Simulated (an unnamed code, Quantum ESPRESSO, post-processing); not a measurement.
# 1T-HfS2, layer by layer, part 6 of 8

Aim: screening, gap and ionisation potential of 1T-HfS2 against the number of layers.

Quantum ESPRESSO 7.5; plane-wave DFT, vdW-DF-cx, GBRV ultrasoft pseudopotentials made under PBE; geometry by the unnamed code with PAW datasets.

So far. Step 13 (Potential by pp.x, 2 layers): The slope in the vacuum is 0.100 eV/Å for an applied 0.10 V/Å, as it should be. Step 14 (Band structure, 2 layers: no field): Along this path the valence top lies at Γ and the conduction bottom at M.

### Step 15. Polarisability from the dipole between 0 and 0.1 V/A, 2 layers

This step gave:

| Quantity | Value |
| --- | --- |
| polarisability a cell | 8.611 Å³ |
| sheet polarisability 4πα/A | 9.580 Å |

Table of change of the potential energy, second field less first by z:

z (Å), change of the potential energy, second field less first (eV) and a bar from the least value:
```
      0.0     -0.429 #######
      0.5     -0.807 
      1.0     -0.757 #
      1.5     -0.707 ##
      2.0     -0.657 ###
      2.5     -0.607 ####
      3.0     -0.557 #####
      3.5     -0.507 ######
      4.0     -0.457 #######
      4.5     -0.407 ########
      5.0     -0.357 #########
      5.5     -0.308 ##########
      6.0     -0.258 ###########
      6.5     -0.209 ############
      7.0     -0.162 #############
      7.5     -0.119 #############
      8.0     -0.085 ##############
      8.5     -0.067 ##############
      9.0     -0.060 ###############
      9.5     -0.057 ###############
     10.0     -0.055 ###############
     10.5     -0.050 ###############
     11.0     -0.046 ###############
     11.5     -0.044 ###############
     12.0     -0.041 ###############
     12.5     -0.034 ###############
     13.0     -0.017 ###############
     13.5      0.007 ################
     14.0      0.028 ################
     14.5      0.039 ################
     15.0      0.043 #################
     15.5      0.045 #################
     16.0      0.048 #################
     16.5      0.053 #################
     17.0      0.056 #################
     17.5      0.058 #################
     18.0      0.063 #################
     18.5      0.075 #################
     19.0      0.102 ##################
     19.5      0.142 ##################
     20.0      0.188 ###################
     20.5      0.236 ####################
     21.0      0.285 #####################
     21.5      0.335 ######################
     22.0      0.385 #######################
     22.5      0.435 ########################
     23.0      0.485 #########################
     23.5      0.535 ##########################
     24.0      0.585 ###########################
     24.5      0.635 ############################
     25.0      0.685 #############################
     25.5      0.735 ##############################
     26.0      0.661 #############################
     26.5     -0.091 ##############
```

### Step 16. Relaxation with the unnamed code, 3 layers

Level of this step: plane-wave DFT, PBE-D3(BJ), unnamed-code PAW (unnamed code).

System of this step: 1T-HfS2, 3 layers, AA stacking. The cell holds 9 atoms: 6 S and 3 Hf. Its edges and angles: a = 3.640 Å, b = 3.640 Å, c = 33.236 Å, α = 90.0°, β = 90.0°, γ = 120.0°. It derives from HfS2. Vacuum lies along c.

input.yaml reads:

```yaml
crystal:
  lattice:
    - [3.64, 0.0, 0.0]
    - [-1.82, 3.1523324698, 0.0]
    - [0.0, 0.0, 33.2364775722]
  atoms:
    - { symbol: S, position: [0.6666666667, 0.3333333333, 0.2557431058] }
    - { symbol: Hf, position: [0.0, 0.0, 0.3040659039] }
    - { symbol: S, position: [0.3333333333, 0.6666666667, 0.352388702] }
    - { symbol: S, position: [0.6666666667, 0.3333333333, 0.4516772019] }
    - { symbol: Hf, position: [0.0, 0.0, 0.5] }
    - { symbol: S, position: [0.3333333333, 0.6666666667, 0.5483227981] }
    - { symbol: S, position: [0.6666666667, 0.3333333333, 0.647611298] }
    - { symbol: Hf, position: [0.0, 0.0, 0.6959340961] }
    - { symbol: S, position: [0.3333333333, 0.6666666667, 0.7442568942] }
kpoints:
  mp_grid: { grid: [12, 12, 1] }
hamiltonian:
  xc: pbe
  dispersion: d3bj
scf:
  occupations: { method: fermi_dirac, width: 0.05 }
  convergence: { dr2_threshold: 1.0e-08 }
efield:
  axis: 3
  dipole_correction: true
  ramp_position: 0.97
  ramp_width: 0.04
relax:
  f_tol: 0.01
  cell: { fix: [c, alpha, beta] }
output:
  write_potential: true
  write_density: true
  volumetric_format: npy
```

Launch:

```console
> dft run input.yaml --threads 4 --pin off --max-ram 8192MiB --backend cpu --events-out ev --progress --plain --runs-dir out
```

Numbers of over 12 decimals in the logs are rounded to 6 here.

The log of the run:

```text
[...]
Crystal: 9 atoms, lattice volume = 381.372 Å³
Basis set: ecut = 420 eV, 7371 PW (Γ), exchange–correlation on 50×50×450 points (8 copies of the dense FFT grid, shifted against one another)
Bands: 69, of which v1, the nominal top of the filled ones, is band 57 counted from 1 (56 counted from 0)
Symmetry: 6 space group operations
k-points: 19 of 144 (time reversal used)
[...]
SCF iter   1: F=—  HF=-52592.217882 eV  |F-HF|=—  |Δ(HF+E_count)|=         —  Δρ=1.05e-3  dr2=4.42e-3  ethr=1.77e-3  p=0.000 e·Å  D=1.72e-4 V/Å  ΔV_dip=-0.01 eV  dr2_dipole=4.80e-7  V_vac-E_F(+/−)=5.79/5.80 eV  ⟨swp⟩=6.7  Hψ=4886  notcnv=0  defer=2
[...]
SCF iter   9: F=-52592.216466 eV  HF=-52592.216466 eV  |F-HF|=5.53e-10  |Δ(HF+E_count)|=   6.34e-9  Δρ=6.67e-7  dr2=4.61e-9  ethr=8.77e-12  p=0.000 e·Å  D=3.19e-6 V/Å  ΔV_dip=-0.00 eV  dr2_dipole=1.37e-9  V_vac-E_F(+/−)=5.88/5.88 eV  ⟨swp⟩=8.3  Hψ=8493  notcnv=0
SCF 1 converged in 9 iterations: F = -52592.216466 eV  dr2 = 4.61e-9
[...]
relax step   1: F+E_penalty+E_count = -52592.21646646 eV  Δ(F+E_penalty+E_count) = +0.000e0 eV  max|allowed force component| = 1.752e0 eV/Å  Δτ_max = 0.0000 Å  P = -5.019 GPa  Ω = 381.372 Å³  fix = [c, alpha, beta]  reactions: c -7.533 GPa  (9 SCF iters, accepted)
Crystal: 9 atoms, lattice volume = 372.477 Å³
Basis set: ecut = 420 eV, 7191 PW (Γ), exchange–correlation on 50×50×450 points (8 copies of the dense FFT grid, shifted against one another)
[...]
SCF iter  10: F=-52592.974345 eV  HF=-52592.974345 eV  |F-HF|=3.85e-9  |Δ(HF+E_count)|=   3.71e-9  Δρ=5.65e-7  dr2=3.49e-9  ethr=1.20e-12  p=-0.000 e·Å  D=-1.03e-6 V/Å  ΔV_dip=0.00 eV  dr2_dipole=4.59e-12  V_vac-E_F(+/−)=5.72/5.72 eV  ⟨swp⟩=7.0  Hψ=9815  notcnv=0
SCF 2 converged in 10 iterations: F = -52592.974345 eV  dr2 = 3.49e-9
relax step   2: F+E_penalty+E_count = -52592.97434509 eV  Δ(F+E_penalty+E_count) = -7.579e-1 eV  max|allowed force component| = 6.552e-1 eV/Å  Δτ_max = 0.1948 Å  P = +1.548 GPa  Ω = 372.477 Å³  energy of the carried Pulay correction = +5.970e-4 eV  fix = [c, alpha, beta]  reactions: c +1.519 GPa  (10 SCF iters, accepted)
Crystal: 9 atoms, lattice volume = 376.254 Å³
Basis set: ecut = 420 eV, 7239 PW (Γ), exchange–correlation on 50×50×450 points (8 copies of the dense FFT grid, shifted against one another)
[...]
SCF iter  10: F=-52593.097348 eV  HF=-52593.097348 eV  |F-HF|=4.69e-9  |Δ(HF+E_count)|=  5.60e-10  Δρ=6.41e-7  dr2=2.23e-9  ethr=8.50e-12  p=-0.000 e·Å  D=-3.13e-7 V/Å  ΔV_dip=0.00 eV  dr2_dipole=3.65e-14  V_vac-E_F(+/−)=5.78/5.78 eV  ⟨swp⟩=8.6  Hψ=8521  notcnv=0
SCF 3 converged in 10 iterations: F = -52593.097348 eV  dr2 = 2.23e-9
relax step   3: F+E_penalty+E_count = -52593.09734752 eV  Δ(F+E_penalty+E_count) = -1.230e-1 eV  max|allowed force component| = 9.990e-2 eV/Å  Δτ_max = 0.1917 Å  P = -0.524 GPa  Ω = 376.254 Å³  energy of the carried Pulay correction = +3.418e-4 eV  fix = [c, alpha, beta]  reactions: c -0.897 GPa  (10 SCF iters, accepted)
[...]
relax step   4: F+E_penalty+E_count = -52593.14453202 eV  Δ(F+E_penalty+E_count) = -4.718e-2 eV  max|allowed force component| = 8.796e-2 eV/Å  Δτ_max = 0.1958 Å  P = -0.337 GPa  Ω = 374.305 Å³  energy of the carried Pulay correction = +4.731e-4 eV  fix = [c, alpha, beta]  reactions: c -0.797 GPa  (9 SCF iters, accepted)
[...]
relax step   5: F+E_penalty+E_count = -52593.18066483 eV  Δ(F+E_penalty+E_count) = -3.613e-2 eV  max|allowed force component| = 3.113e-2 eV/Å  Δτ_max = 0.1908 Å  P = -0.163 GPa  Ω = 374.584 Å³  energy of the carried Pulay correction = +4.542e-4 eV  fix = [c, alpha, beta]  reactions: c -0.431 GPa  (9 SCF iters, accepted)
[...]
relax step   6: F+E_penalty+E_count = -52593.19727289 eV  Δ(F+E_penalty+E_count) = -1.661e-2 eV  max|allowed force component| = 3.095e-2 eV/Å  Δτ_max = 0.1934 Å  P = -0.028 GPa  Ω = 374.627 Å³  energy of the carried Pulay correction = +4.514e-4 eV  fix = [c, alpha, beta]  reactions: c -0.092 GPa  (9 SCF iters, accepted)
[...]
relax step   7: F+E_penalty+E_count = -52593.19744374 eV  Δ(F+E_penalty+E_count) = -1.708e-4 eV  max|allowed force component| = 1.315e-3 eV/Å  Δτ_max = 0.0074 Å  P = -0.006 GPa  Ω = 375.048 Å³  energy of the carried Pulay correction = +4.230e-4 eV  fix = [c, alpha, beta]  reactions: c -0.014 GPa  (7 SCF iters, accepted)
[...]
SCF iter   4: F=-52593.196991 eV  HF=-52593.196991 eV  |F-HF|=1.24e-10  |Δ(HF+E_count)|=   1.28e-8  Δρ=1.26e-6  dr2=2.86e-9  ethr=8.77e-12  p=0.000 e·Å  D=1.30e-7 V/Å  ΔV_dip=-0.00 eV  dr2_dipole=1.60e-11  V_vac-E_F(+/−)=5.77/5.77 eV  ⟨swp⟩=13.6  Hψ=9631  notcnv=0
SCF 8 converged in 4 iterations: F = -52593.196991 eV  dr2 = 2.86e-9
relax step   8: F+E_penalty+E_count = -52593.19699121 eV  Δ(F+E_penalty+E_count) = +4.525e-4 eV  max|allowed force component| = 1.234e-3 eV/Å  Δτ_max = 0.0000 Å  P = -0.004 GPa  Ω = 375.048 Å³  fix = [c, alpha, beta]  reactions: c -0.012 GPa  stress off target by 6.77e-4 GPa on what of the cell is left free  SCF on the basis re-selected at this cell (its energy is not comparable with the rows above)  (4 SCF iters)
[...]
SCF converged after 4 iterations
Free energy (F): -52593.196991 eV
[...]
Internal energy: -52593.196989 eV  (E = F + TS)
E sigma→0 (E₀):  -52593.196990 eV
Entropy (-TS):   -0.000002 eV (-0.000 meV/atom)
Fermi energy:    2.424977 eV
Dipole field:    D = -0.000004 V/Å  (p = -0.000008 e·Å, saw-weighted, corrected)
Work function:   Φ+ = 5.7699 eV   Φ− = 5.7698 eV
[...]
--- Forces (eV/Å), atoms counted from 1 ---
  atom   1  S      0.00000000    -0.00000000     0.00123480
  atom   2  Hf    -0.00000000     0.00000000    -0.00066132
  atom   3  S     -0.00000000     0.00000000     0.00052703
  atom   4  S      0.00000000    -0.00000000     0.00057915
  atom   5  Hf     0.00000000    -0.00000000     0.00011667
  atom   6  S     -0.00000000     0.00000000    -0.00019571
  atom   7  S      0.00000000    -0.00000000    -0.00097164
  atom   8  Hf     0.00000000    -0.00000000     0.00056419
  atom   9  S     -0.00000000     0.00000000    -0.00119041
  max |Σ_I F_I| component: 2.75e-6 eV/Å
--- Stress (GPa, compression-positive) ---
       -0.000677       0.000000       0.000000
        0.000000      -0.000677      -0.000000
        0.000000      -0.000000      -0.012107
  P = ⅓ Tr σ = -0.0045 GPa (-0.045 kbar)
--- Band table (eV; the first three rows and the last of 19) ---
  k-point 0: bands = [... 53 lower, 1.8403, 1.8403, 1.8869, 1.8869, 3.8832, 3.8832, 3.9123, 3.9123, ... 8 higher]
  k-point 1: bands = [... 53 lower, 1.5460, 1.6368, 1.6940, 1.7942, 3.9013, 3.9351, 3.9513, 4.1373, ... 8 higher]
  k-point 2: bands = [... 53 lower, 1.2518, 1.3198, 1.3847, 1.7550, 3.7397, 3.7653, 3.7740, 4.6714, ... 8 higher]
  k-point 18: bands = [... 53 lower, 0.0082, 0.0671, 0.0672, 0.2204, 4.5985, 4.6886, 4.7532, 5.2968, ... 8 higher]
--- Relaxed structure (7 steps of the walk, 7 accepted, 1 SCFs on fresh bases) ---
[...]
cell:  # Å, volume = 375.0479 Å³
    - [3.609695, 0.0, 0]
    - [-1.804848, 3.126088, 0]
    - [0, 0, 33.2364775722]
  atoms:
    - { symbol: S, position: [0.666667, 0.333333, 0.282137] }
    - { symbol: Hf, position: [0, 0, 0.326034] }
    - { symbol: S, position: [0.333333, 0.666667, 0.369828] }
    - { symbol: S, position: [0.666667, 0.333333, 0.456211] }
    - { symbol: Hf, position: [0, 0, 0.499991] }
    - { symbol: S, position: [0.333333, 0.666667, 0.543770] }
    - { symbol: S, position: [0.666667, 0.333333, 0.630181] }
    - { symbol: Hf, position: [0, 0, 0.673976] }
    - { symbol: S, position: [0.333333, 0.666667, 0.717872] }
```

It took 1.7 min on 4 threads of Intel Xeon at 2.70GHz, shared host; peak memory 1.1 GiB.

Step by step:

```csv
step,energy less that of the first step (eV),largest force component (eV/Å),pressure (GPa),volume (Å³)
1,0.0000,1.7522,-5.02,381.37
2,-0.7579,0.6552,1.55,372.48
3,-0.8809,0.0999,-0.52,376.25
4,-0.9281,0.0880,-0.34,374.31
5,-0.9642,0.0311,-0.16,374.58
6,-0.9808,0.0309,-0.03,374.63
7,-0.9810,0.0013,-0.01,375.05
8*,-0.9805,0.0012,0.00,375.05
```

Relaxation steps marked * repeat the geometry before them on a plane-wave basis chosen anew for their cell, so energy and pressure can jump there.

Forces are held to the 6 operations that the run works with; a distortion that breaks them can't arise in this run.

```csv
cell as run,before,after,change
a (Å),3.640,3.610,-0.8 %
b (Å),3.640,3.610,-0.8 %
```

The atoms that moved most (Å, along periodic axes as changes of fractional coordinates times the final cell, across vacuum about the mean position):

```csv
atom,dx,dy,dz,length
S1,0.000,0.000,0.877,0.877
S9,0.000,0.000,-0.877,0.877
Hf2,0.000,0.000,0.730,0.730
Hf8,0.000,0.000,-0.730,0.730
S3,0.000,0.000,0.580,0.580
S7,0.000,0.000,-0.579,0.579
S6,0.000,0.000,-0.151,0.151
S4,0.000,0.000,0.151,0.151
```

Numbers from this step:

```
free energy                                                      : -52593.1970 eV
Fermi energy                                                     : 2.425 eV
gap by band count                                                : 1.090 eV
dipole along the normal                                          : -7.87e-6 e·Å
vacuum level at the upper face over a Fermi level inside the gap : 5.770 eV
vacuum level at the lower face over a Fermi level inside the gap : 5.770 eV
```

### Step 17. SCF with pw.x, 3 layers: no field

Level of this step: plane-wave DFT, vdW-DF-cx, GBRV ultrasoft pseudopotentials made under PBE (Quantum ESPRESSO 7.5). input_dft overrides the functional of the files.

n3.f0.in reads:

```
&control
  prefix = 'n3.f0'
  outdir = './out'
  pseudo_dir = './pseudo'
  calculation = 'scf'
  tprnfor = .true.
  tefield = .true.
  dipfield = .true.
/
&system
  ibrav = 0
  nat = 9
  ntyp = 2
  ecutwfc = 40
  ecutrho = 200
  input_dft = 'vdw-df-cx'
  occupations = 'smearing'
  smearing = 'fd'
  degauss = 0.004
  edir = 3
  emaxpos = 0.97
  eopreg = 0.04
  eamp = 0.0
  nbnd = 40
/
&electrons
  conv_thr = 1e-09
  mixing_beta = 0.4
  electron_maxstep = 120
  mixing_mode = 'plain'
/
ATOMIC_SPECIES
  S   32.0600  s_pbe_v1.4.uspp.F.UPF
  Hf  178.4900  hf_pbe_v1.uspp.F.UPF
CELL_PARAMETERS angstrom
  3.60969529050319 0.00000000000000 -0.00000000000000
  -1.80484764525159 3.12608782149681 0.00000000000000
  -0.00000000000000 0.00000000000000 33.23647757220000
ATOMIC_POSITIONS crystal
  S   0.666666666667 0.333333333333 0.282136749949
  Hf  -0.000000000000 -0.000000000000 0.326033546624
  S   0.333333333333 0.666666666667 0.369828261032
  S   0.666666666667 0.333333333333 0.456211435598
  Hf  -0.000000000000 -0.000000000000 0.499990814515
  S   0.333333333333 0.666666666667 0.543770198310
  S   0.666666666667 0.333333333333 0.630181042884
  Hf  0.000000000000 0.000000000000 0.673975607563
  S   0.333333333333 0.666666666667 0.717872343525
K_POINTS automatic
  12 12 1 0 0 0
```

Launch:

```console
> OMP_NUM_THREADS=1 mpirun -n 4 pw.x -nk 4 -in n3.f0.in > n3.f0.out
```

The log of the run:

```text
[banner, memory and clock lines left out]
Program PWSCF v.7.5 starts
[...]
number of electrons       =        72.00
     number of Kohn-Sham states=           40
     kinetic-energy cutoff     =      40.0000  Ry
     charge density cutoff     =     200.0000  Ry
[...]
number of k points=    74  Fermi-Dirac smearing, width (Ry)=  0.0040
[...]
Dense  grid:   121219 G-vectors     FFT dimensions: (  32,  32, 288)
[...]
negative rho (up, down):  3.424E-01 0.000E+00
[...]
Starting wfcs are   63 randomized atomic wfcs
[...]
negative rho (up, down):  3.341E-01 0.000E+00
[...]
estimated scf accuracy    <       3.12167550 Ry
[...]
negative rho (up, down):  3.352E-01 0.000E+00
[...]
estimated scf accuracy    <       0.58625815 Ry
[...]
negative rho (up, down):  3.388E-01 0.000E+00
[...]
estimated scf accuracy    <       0.05411147 Ry
[...]
negative rho (up, down):  3.418E-01 0.000E+00
[...]
estimated scf accuracy    <       0.02652364 Ry
[...]
negative rho (up, down):  3.419E-01 0.000E+00
[...]
estimated scf accuracy    <       0.02183413 Ry
[...]
negative rho (up, down):  3.423E-01 0.000E+00
[...]
estimated scf accuracy    <       0.00154012 Ry
[...]
negative rho (up, down):  3.429E-01 0.000E+00
[...]
estimated scf accuracy    <       0.00182301 Ry
[...]
negative rho (up, down):  3.430E-01 0.000E+00
[...]
estimated scf accuracy    <       0.00061905 Ry
[...]
negative rho (up, down):  3.430E-01 0.000E+00
[...]
estimated scf accuracy    <       0.00002858 Ry
[...]
negative rho (up, down):  3.430E-01 0.000E+00
[...]
estimated scf accuracy    <       0.00002472 Ry
[...]
negative rho (up, down):  3.430E-01 0.000E+00
[...]
estimated scf accuracy    <       0.00000361 Ry
[...]
negative rho (up, down):  3.430E-01 0.000E+00
[...]
estimated scf accuracy    <       0.00000039 Ry
[...]
negative rho (up, down):  3.430E-01 0.000E+00
[...]
estimated scf accuracy    <       0.00000077 Ry
[...]
negative rho (up, down):  3.430E-01 0.000E+00
[...]
estimated scf accuracy    <       0.00000020 Ry
[...]
negative rho (up, down):  3.430E-01 0.000E+00
[...]
estimated scf accuracy    <       0.00000008 Ry
[...]
negative rho (up, down):  3.430E-01 0.000E+00
[...]
estimated scf accuracy    <       0.00000002 Ry
[...]
negative rho (up, down):  3.430E-01 0.000E+00
[...]
Total length         60.2955 bohr
[...]
estimated scf accuracy    <          4.9E-09 Ry
[...]
negative rho (up, down):  3.430E-01 0.000E+00
[...]
Computed dipole along edir(3) :
        Dipole                0.0000 Ry au,          0.0001 Debye
        Dipole field          0.0000 Ry au,
        Potential amp.       -0.0000 Ry
        Total length         60.2955 bohr
[...]
the Fermi energy is     1.3787 ev
!    total energy              =    -619.12324177 Ry
     estimated scf accuracy    <          2.9E-11 Ry
     smearing contrib. (-TS)   =      -0.00000051 Ry
     internal energy E=F+TS    =    -619.12324127 Ry
[...]
one-electron contribution =   -4264.98617449 Ry
     hartree contribution      =    2139.40629102 Ry
     xc contribution           =    -274.55387477 Ry
     ewald contribution        =    1781.01051698 Ry
     electric field correction =       0.00000000 Ry
     convergence has been achieved in  18 iterations
     negative rho (up, down):  3.430E-01 0.000E+00
[...]
Total force =     0.013627     Total SCF correction =     0.000010
[...]
```

Numbers from this step:

| Item | Value |
| --- | --- |
| free energy | -8423.6008 eV |
| Fermi energy | 1.379 eV |
| dipole along the normal | 2.08e-5 e·Å |
| valence top, on the run's zero | 0.8543 eV |
| conduction bottom, on the run's zero | 1.918 eV |
| gap by band count | 1.064 eV |

### Step 18. Potential by pp.x, 3 layers

n3.f0.pot.in reads:

```
&inputpp
  prefix = 'n3.f0'
  outdir = './out'
  filplot = 'n3.f0.pot.dat'
  plot_num = 11
/
```

Launch:

```console
> OMP_NUM_THREADS=1 mpirun -n 4 pp.x -in n3.f0.pot.in > n3.f0.pot.out
```

Read from the output:

| Property | Result |
| --- | --- |
| slope of the potential above | 5.08e-5 eV/Å |
| upper vacuum line continued to the top atoms, over the valence top | 6.439 eV |
| slope of the potential below | -3.95e-5 eV/Å |
| lower vacuum line continued to the bottom atoms, over the valence top | 6.439 eV |
| vacuum level at the upper face over the valence top of the mesh | 6.439 eV |
| vacuum level at the lower face over the valence top of the mesh | 6.439 eV |

(Part 6 of 8 ends here.)

[Logs are printed without paths, hosts, clocks, repeated set-up lines and the standing remarks that a program may print on its own settings, such as how far it seeks lower states.]

[Hosts, paths, dates, database ids (printed as entryN), source tags and the programs' standing remarks are cut or masked in the printed files.]

[Maps of the electrostatic potential energy from the unnamed code leave out the sawtooth potential of an applied field or a dipole correction, so their vacuum need not be flat; planar profiles and work functions include it.]
